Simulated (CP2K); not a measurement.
**NEXAFS of borylbenzene from linear-response TDDFT**

Aim: the absorption lines of gas-phase borylbenzene (C K edge), atom by atom, and how they depend on functional, basis and the core-level correction.

Calculated with CP2K 2026.2; linear-response TDDFT with core-valence separation, all-electron GAPW.

### 1. Starting point

Bond lengths: B1–C2 1.568 Å, C2–C3 1.404 Å, C3–C4 1.399 Å, C4–C5 1.398 Å, C5–C6 1.398 Å, C2–C7 1.404 Å, C6–C7 1.399 Å, B1–H8 1.182 Å, B1–H9 1.182 Å, C3–H10 1.084 Å, C4–H11 1.082 Å, C5–H12 1.082 Å, C6–H13 1.082 Å, C7–H14 1.084 Å. Angles: B1–C2–C3 120.2°, B1–C2–C7 120.2°, C3–C2–C7 119.6°, C2–B1–H8 120.4°, C2–B1–H9 120.4°, H8–B1–H9 119.2°, C2–C3–C4 120.1°, C2–C3–H10 120.7°, C4–C3–H10 119.2°, C3–C4–C5 120.1°, C3–C4–H11 120.0°, C5–C4–H11 119.9°, C4–C5–C6 120.0°, C4–C5–H12 120.0°.

### 2. Relaxing the start structure

The start structure is a rough guess, built from the bonding pattern.

The input, run.inp:

```
&GLOBAL
  PROJECT mol
  RUN_TYPE GEO_OPT
  PRINT_LEVEL LOW
  PREFERRED_DIAG_LIBRARY SCALAPACK
&END GLOBAL
&MOTION
  &GEO_OPT
    OPTIMIZER BFGS
    MAX_ITER 60
    MAX_FORCE 6.0E-4
    MAX_DR 6.0E-3
    RMS_DR 3.0E-3
  &END GEO_OPT
&END MOTION
&FORCE_EVAL
  &DFT
    BASIS_SET_FILE_NAME BASIS_MOLOPT_UZH
    POTENTIAL_FILE_NAME POTENTIAL_UZH
    CHARGE 0
    &MGRID
      CUTOFF 320
      REL_CUTOFF 40
    &END MGRID
    &SCF
      EPS_SCF 1.0E-6
      MAX_SCF 60
    &END SCF
    &XC
      &XC_FUNCTIONAL PBE
      &END XC_FUNCTIONAL
    &END XC
  &END DFT
  &SUBSYS
    &CELL
      ABC 14 14 14
      PERIODIC XYZ
    &END CELL
    &TOPOLOGY
      &CENTER_COORDINATES
      &END CENTER_COORDINATES
    &END TOPOLOGY
    &COORD
      B     2.428600   -0.011900    0.067300
      C     0.861200   -0.004200    0.023900
      C     0.177500    1.050200   -0.601300
      C    -1.220800    1.054900   -0.638800
      C    -1.941200    0.009500   -0.053800
      C    -1.264500   -1.042800    0.569900
      C     0.133700   -1.051700    0.609900
      H     3.045000    0.868200   -0.424900
      H     3.008200   -0.897700    0.592700
      H     0.721400    1.867900   -1.059300
      H    -1.745900    1.869100   -1.121400
      H    -3.023100    0.014800   -0.083800
      H    -1.823500   -1.851600    1.022500
      H     0.643300   -1.874600    1.097200
    &END COORD
    &KIND B
      BASIS_SET TZV2P-MOLOPT-PBE-GTH-q3
      POTENTIAL GTH-PBE-q3
    &END KIND
    &KIND C
      BASIS_SET TZV2P-MOLOPT-PBE-GTH-q4
      POTENTIAL GTH-PBE-q4
    &END KIND
    &KIND H
      BASIS_SET TZV2P-MOLOPT-PBE-GTH-q1
      POTENTIAL GTH-PBE-q1
    &END KIND
  &END SUBSYS
&END FORCE_EVAL
```

Launch:

```sh
$ OMP_NUM_THREADS=2 cp2k.psmp -i run.inp -o run.out
```

Numbers of over 12 decimals in the logs are rounded to 6 here.

Log:

```text
 [... set-up and first SCF ...]
    15 DIIS/Diag.  0.41E-06    2.2     0.00000055       -41.0763713504 -3.35E-12
  *** SCF run converged in    15 steps ***
  Electronic density on regular grids:        -34.0000000000       -0.0000000000
  Core density on regular grids:               33.9999999969       -0.0000000031
  Total charge density on r-space grids:       -0.0000000031
  Total charge density g-space grids:          -0.0000000031
  Overlap energy of the core charge distribution:               7.46317e-06
[...]
Total charge density on r-space grids:       -0.0000000031
  Total charge density g-space grids:          -0.0000000031
  Overlap energy of the core charge distribution:               5.82036e-06
  Self energy of the core charge distribution:                -95.888825
  Core Hamiltonian energy:                                     30.378962
  Hartree energy:                                              38.371495
  Exchange-correlation energy:                                -13.939559
  Total energy:                                               -41.077921
 ENERGY| Total FORCE_EVAL ( QS ) energy [hartree]            -41.077921
```

The job ended after 2.8 min (2 threads of Arm Neoverse V1, shared host; peak memory 1.5 GiB).

The optimisation converged. Bond lengths (Å): B1–C2 1.535, C2–C3 1.416, C2–C7 1.416, C3–C4 1.394, C4–C5 1.400, C5–C6 1.400, C6–C7 1.394, B–H 1.200, C–H 1.090.

### 3. C K edge, PBEh(45%), aug-cc-pVDZ

One atom of each bonding pattern is excited: C2 (bonded to B and 2 C), C3 (bonded to 2 C and H), counted 2 times, C4 (bonded to 2 C and H), counted 2 times and C5 (bonded to 2 C and H).

The input, run.inp:

```
&GLOBAL
  PROJECT mol
  RUN_TYPE ENERGY
  PRINT_LEVEL LOW
  PREFERRED_DIAG_LIBRARY SCALAPACK
&END GLOBAL
&FORCE_EVAL
  &DFT
    BASIS_SET_FILE_NAME EMSL_BASIS_SETS
    POTENTIAL_FILE_NAME POTENTIAL
    AUTO_BASIS RI_XAS MEDIUM
    CHARGE 0
    &MGRID
      CUTOFF 300
      REL_CUTOFF 50
      NGRIDS 5
    &END MGRID
    &QS
      METHOD GAPW
    &END QS
    &POISSON
      PERIODIC NONE
      PSOLVER WAVELET
    &END POISSON
    &SCF
      SCF_GUESS ATOMIC
      EPS_SCF 1.0E-07
      MAX_SCF 60
    &END SCF
    &XC
      &XC_FUNCTIONAL
        &HYB_GGA_XC_PBEH
          _BETA 0.45
        &END HYB_GGA_XC_PBEH
      &END XC_FUNCTIONAL
      &HF
        FRACTION 0.45
        &MEMORY
          MAX_MEMORY 4800
        &END MEMORY
      &END HF
    &END XC
    &XAS_TDP
      &DONOR_STATES
        DEFINE_EXCITED BY_INDEX
        ATOM_LIST 2 3 4 5
        STATE_TYPES 1s 1s 1s 1s
        N_SEARCH 7
        LOCALIZE
      &END DONOR_STATES
      TAMM_DANCOFF T
      N_EXCITED 30
      GRID C 150 200
      &KERNEL
        RI_REGION 3
        &XC_FUNCTIONAL
          &HYB_GGA_XC_PBEH
            _BETA 0.45
          &END HYB_GGA_XC_PBEH
        &END XC_FUNCTIONAL
        &EXACT_EXCHANGE
          FRACTION 0.45
        &END EXACT_EXCHANGE
      &END KERNEL
    &END XAS_TDP
    &LOCALIZE
    &END LOCALIZE
  &END DFT
  &SUBSYS
    &CELL
      ABC 15 15 15
      PERIODIC NONE
    &END CELL
    &TOPOLOGY
      &CENTER_COORDINATES
      &END CENTER_COORDINATES
    &END TOPOLOGY
    &COORD
      B     2.418472   -0.011805    0.067168
      C     0.884353   -0.004913    0.023910
      C     0.172784    1.048049   -0.600258
      C    -1.220965    1.058014   -0.640921
      C    -1.939841    0.009559   -0.053664
      C    -1.266169   -1.046530    0.571889
      C     0.127731   -1.049606    0.608426
      H     3.042979    0.882864   -0.433120
      H     3.006109   -0.911899    0.601041
      H     0.733957    1.864494   -1.057202
      H    -1.752619    1.877080   -1.125848
      H    -3.030392    0.015483   -0.084219
      H    -1.831648   -1.859749    1.027307
      H     0.655249   -1.871042    1.095489
    &END COORD
    &KIND B
      BASIS_SET aug-cc-pVDZ
      POTENTIAL ALL
    &END KIND
    &KIND C
      BASIS_SET aug-cc-pVDZ
      POTENTIAL ALL
    &END KIND
    &KIND H
      BASIS_SET aug-cc-pVDZ
      POTENTIAL ALL
    &END KIND
  &END SUBSYS
&END FORCE_EVAL
```

Log:

```text
[banner, memory and clock lines left out]
 [... set-up lines ...]
 [... banner ...]
 TOTAL NUMBERS AND MAXIMUM NUMBERS
  Total number of            - Atomic kinds:                                   3
                             - Atoms:                                         14
                             - Shell sets:                                    91
                             - Shells:                                        98
                             - Primitive Cartesian functions:                168
                             - Cartesian basis functions:                    238
                             - Spherical basis functions:                    224
  Maximum angular momentum of the orbital basis functions:                     2
 SCF PARAMETERS         Density guess:                                    ATOMIC
                        max_scf:                                              60
                        max_scf_history:                                       0
                        max_diis:                                              4
                        eps_scf:                                        1.00E-07
                        eps_scf_history:                                0.00E+00
                        eps_diis:                                       1.00E-01
                        eps_eigval:                                     1.00E-05
                        level_shift [a.u.]:                             0.000000
                        Mixing method:                           DIRECT_P_MIXING
                        No outer SCF
 Extrapolation method: initial_guess
 Number of electrons:                                                         48
 Number of occupied orbitals:                                                 24
 Number of molecular orbitals:                                                24
 Number of orbital functions:                                                224
 Number of independent orbital functions:                                    224
 SCF WAVEFUNCTION OPTIMIZATION
  Step     Update method      Time    Convergence         Total energy    Change
     1 P_Mix/Diag. 0.40E+00   28.4     8.29989415      -259.4629150194 -2.59E+02
     2 P_Mix/Diag. 0.40E+00    6.0     4.86390614      -258.3839233125  1.08E+00
     3 P_Mix/Diag. 0.40E+00    6.1     2.94986978      -257.9002544826  4.84E-01
     4 P_Mix/Diag. 0.40E+00    5.9     1.82080370      -257.6723807862  2.28E-01
     5 P_Mix/Diag. 0.40E+00    5.9     1.13124163      -257.5588711018  1.14E-01
     6 P_Mix/Diag. 0.40E+00    5.8     0.70395202      -257.4993976249  5.95E-02
     7 P_Mix/Diag. 0.40E+00    5.9     0.43760478      -257.4669308782  3.25E-02
     8 P_Mix/Diag. 0.40E+00    5.9     0.27141598      -257.4486548432  1.83E-02
     9 P_Mix/Diag. 0.40E+00    6.0     0.16787365      -257.4381421922  1.05E-02
    10 P_Mix/Diag. 0.40E+00    5.9     0.10352070      -257.4320061057  6.14E-03
    11 P_Mix/Diag. 0.40E+00    6.1     0.06363978      -257.4283898682  3.62E-03
    12 DIIS/Diag.  0.36E-03    5.9     0.03958441      -257.4262452833  2.14E-03
    13 DIIS/Diag.  0.89E-05    5.9     0.00004784      -257.4230687412  3.18E-03
    14 DIIS/Diag.  0.22E-05    5.8     0.00003305      -257.4230687414 -1.97E-10
    15 DIIS/Diag.  0.94E-06    5.8     0.00001281      -257.4230687414 -1.27E-11
    16 DIIS/Diag.  0.36E-06    5.9     0.00000334      -257.4230687414 -2.33E-12
    17 DIIS/Diag.  0.54E-07    5.9     0.00000037      -257.4230687414 -6.82E-13
    18 DIIS/Diag.  0.59E-07    5.9     0.00000010      -257.4230687414  3.41E-13
  *** SCF run converged in    18 steps ***
  Electronic density on regular grids:        -34.9577820853       13.0422179147
  Core density on regular grids:               48.0000000000       -0.0000000000
  Hard and soft densities (Lebedev):         -285.2707374140     -272.2285188168
  Total Rho_soft + Rho1_hard - Rho1_soft      -48.0000006826
  Total charge density (r-space):              -0.0000006826
  Total Rho_soft + Rho0_soft (g-space):        -0.0000007694
  Overlap energy of the core charge distribution:               2.16768e-05
  Self energy of the core charge distribution:               -200.802135
  Core Hamiltonian energy:                                    -47.235481
  Hartree energy:                                              83.198673
  Exchange-correlation energy:                                 -8.585454
  Hartree-Fock Exchange energy:                               -16.853174
  GAPW| Exc from hard and soft atomic rho1:                   -13.465096
  GAPW| local Eh = 1 center integrals:                        -53.680423
  Total energy:                                              -257.423069
  !===========================================================================!
  !                              XAS TDP                                      !
  !    Starting TDDFPT driven X-rays absorption spectroscopy calculations     !
  !===========================================================================!
  # Create and initialize the XAS_TDP environment
 LOCALIZE| The spread relative to a set of orbitals is computed
 LOCALIZE| Orbitals to be localized: Those with index between          1 and        7
 LOCALIZE| Spread defined by the Berry phase operator
 LOCALIZE| Optimal unitary transformation generated by Jacobi algorithm
  XAS_TDP| Reference calculation: Restricted Closed-Shell Kohn-Sham
  XAS_TDP| Tamm-Dancoff Approximation (TDA): On
  XAS_TDP| Transition Dipole Representation: VELOCITY
  XAS_TDP| EPS_PGF_XAS: 1.0E-05 (= EPS_PGF_ORB)
  XAS_TDP| EPS_FILTER: 1.0E-10
  XAS_TDP| Radial Grid(s) Info: Kind,  na,  nr
                                   C, 150, 200
  XAS_TDP| RI Region's Radius:  3.00 Ang
  XAS_TDP| XC Kernel Functional(s) used for the kernel:
 [... set-up lines ...]
  XAS_TDP| Exact Exchange Kernel: Yes
  EXACT_EXCHANGE| Scale: 0.450
  EXACT_EXCHANGE| Potential : Coulomb
  EXACT_EXCHANGE| EPS_SCREENING: 1.0E-08
  XAS_TDP| Overlap matrix occupation:  1.00
  # Localizing core orbitals for better identification
    Spread Functional     sum_in -w_i ln(|z_in|^2)    sum_in w_i(1-|z_in|^2)
                          sum_in w_i(1-|z_in|^2)/n
    Initial Spread (Berry) :                 8.0674696404        7.8374291606
                                             1.1196327372
    Localization by iterative Jacobi rotation
    Localization  for spin   1 converged in      3 iterations
    Spread Functional     sum_in -w_i ln(|z_in|^2)    sum_in w_i(1-|z_in|^2)
                          sum_in w_i(1-|z_in|^2)/n
    Total Spread (Berry) :                   0.7364052808        0.7357555914
                                             0.1051079416
  # Diagonalize localized MOs wrt the KS matrix in the subspace of each excited
    atom for better donor state identification.
  # Assign the relevant subset of the    7  lowest energy MOs to excited atoms
                    Associated    Associated        Distance to   MO spread (Ang^2)
  Spin  MO index    atom index     atom kind    MO center (Ang)   -w_i ln(|z_ij|^2)
     1         1             5             C          3.117E-06           2.757E-02
     1         3             3             C          1.078E-05           2.757E-02
     1         5             4             C          4.442E-06           2.757E-02
     1         6             2             C          6.431E-05           2.757E-02
  # Integrating the xc kernel on the atomic grids ...
      Excited atom, natoms in RI_REGION:
                 2                   11
                 3                   10
                 4                    9
                 5                    9
  # Computing the RI 3-center Coulomb integrals ...
  # Computing the RI 3-center Exchange integrals for batch    1(/   2) of 2 atoms of kind: C
  # Start of calculations for donor state of type 1s for atom   3 of kind C
    The following localized MO(s) have been associated with the donor state(s)
    based on the overlap with the components of a minimal STO basis:
                                             Spin   MO index     overlap(sum)
                                                1          3          0.97479
    The next best overlap for spin 1 is 0.00000 for MO with index    1
    Mulliken population analysis retricted to the associated MO(s) yields:
                                                  Spin  MO index     charge
                                                     1         3      0.973
    Calculations done:
    First singlet XAS excitation energy (eV):                280.716154
  # Start of calculations for donor state of type 1s for atom   4 of kind C
    The following localized MO(s) have been associated with the donor state(s)
    based on the overlap with the components of a minimal STO basis:
                                             Spin   MO index     overlap(sum)
                                                1          5          0.97688
    The next best overlap for spin 1 is 0.00000 for MO with index    1
    Mulliken population analysis retricted to the associated MO(s) yields:
                                                  Spin  MO index     charge
                                                     1         5      0.975
    Calculations done:
    First singlet XAS excitation energy (eV):                281.420918
  # Computing the RI 3-center Exchange integrals for batch    2(/   2) of 2 atoms of kind: C
  # Start of calculations for donor state of type 1s for atom   2 of kind C
    The following localized MO(s) have been associated with the donor state(s)
    based on the overlap with the components of a minimal STO basis:
                                             Spin   MO index     overlap(sum)
                                                1          6          0.97614
    The next best overlap for spin 1 is 0.00000 for MO with index    1
    Mulliken population analysis retricted to the associated MO(s) yields:
                                                  Spin  MO index     charge
                                                     1         6      0.974
    Calculations done:
    First singlet XAS excitation energy (eV):                280.461610
  # Start of calculations for donor state of type 1s for atom   5 of kind C
    The following localized MO(s) have been associated with the donor state(s)
    based on the overlap with the components of a minimal STO basis:
                                             Spin   MO index     overlap(sum)
                                                1          1          0.97679
    The next best overlap for spin 1 is 0.00000 for MO with index    1
    Mulliken population analysis retricted to the associated MO(s) yields:
                                                  Spin  MO index     charge
                                                     1         1      0.975
    Calculations done:
    First singlet XAS excitation energy (eV):                280.886144
  !===========================================================================!
  !     End of TDDFPT driven X-rays absorption spectroscopy calculations      !
  !===========================================================================!
 ENERGY| Total FORCE_EVAL ( QS ) energy [hartree]           -257.423069
```

Run time: 2.6 min. Hardware: 2 threads; peak memory 3 GiB.

224 basis functions. The leading line of an atom is its first one with 35 % of the strongest within 2.5 eV of its lowest line over the strength cut. The first lines with a strength over 0.0015, states within 0.01 eV together:

```tsv
atom	energy (eV)	states	strength, one atom
C2 (bonded to B and 2 C)	280.46	1	0.0227
	282.65	1	0.0326
	285.57	1	0.0016
	286.28	1	0.0016
	286.79	1	0.0015
	287.01	2	0.0017
	287.07	1	0.0108
C3 (bonded to 2 C and H), 2 alike	280.72	1	0.0501
	282.92	1	0.0046
	284.61	1	0.0101
	285.48	1	0.0034
	286.09	1	0.0019
	286.30	1	0.0015
	286.69	1	0.0035
C4 (bonded to 2 C and H), 2 alike	281.42	1	0.0484
	282.29	1	0.0032
	284.27	1	0.0111
	285.94	1	0.0053
	285.98	1	0.0021
	286.76	1	0.0021
	287.00	1	0.0045
C5 (bonded to 2 C and H)	280.89	1	0.0501
	284.49	1	0.0116
	285.08	1	0.0074
	285.73	1	0.0030
	286.27	1	0.0016
	286.89	1	0.0057
	286.98	1	0.0036
```

On this uncorrected scale the thresholds (GW2X ionisation energy less its shift, from the run below) lie at C2 285.7, C3 286.4, C4 286.3 and C5 286.5 eV; lines above them are discretised continuum.

Broadened with Gaussians of full width 0.5 eV, alike atoms added (oscillator strength per eV; rows of zeros left out):

```tsv
E (eV)	sum	C2	C3	C4
280.00	0.005	0.004	0.001	0.000
280.25	0.044	0.026	0.017	0.000
280.50	0.172	0.042	0.112	0.000
280.75	0.280	0.017	0.185	0.001
281.00	0.186	0.002	0.077	0.026
281.25	0.161	0.000	0.008	0.131
281.50	0.171	0.000	0.000	0.169
281.75	0.056	0.000	0.000	0.056
282.00	0.010	0.001	0.000	0.009
282.25	0.022	0.010	0.000	0.012
282.50	0.057	0.047	0.003	0.007
282.75	0.069	0.055	0.013	0.001
283.00	0.032	0.016	0.016	0.000
283.25	0.006	0.001	0.005	0.000
283.75	0.002	0.000	0.000	0.002
284.00	0.020	0.000	0.001	0.018
284.25	0.062	0.000	0.009	0.041
284.50	0.079	0.000	0.033	0.024
284.75	0.051	0.000	0.031	0.006
285.00	0.030	0.000	0.008	0.007
285.25	0.031	0.002	0.008	0.010
285.50	0.036	0.005	0.013	0.013
285.75	0.040	0.004	0.008	0.022
286.00	0.048	0.003	0.013	0.028
286.25	0.040	0.004	0.020	0.011
286.50	0.034	0.004	0.018	0.006
286.75	0.064	0.011	0.022	0.018
287.00	0.093	0.025	0.025	0.025
287.25	0.067	0.020	0.023	0.014
287.50	0.034	0.010	0.014	0.004
287.75	0.038	0.009	0.020	0.007
288.00	0.073	0.009	0.038	0.022
288.25	0.086	0.008	0.036	0.036
288.50	0.058	0.004	0.020	0.022
```

[end of part 1 of 3]

[Banner, clock and machine lines of the logs are left out without a mark of their own.]

[Logs are printed without paths, hosts, clocks, repeated set-up lines and the standing remarks that a program may print on its own settings, such as how far it seeks lower states.]

[Hosts, paths, dates, database ids (printed as entryN), source tags and the programs' standing remarks are cut or masked in the printed files.]
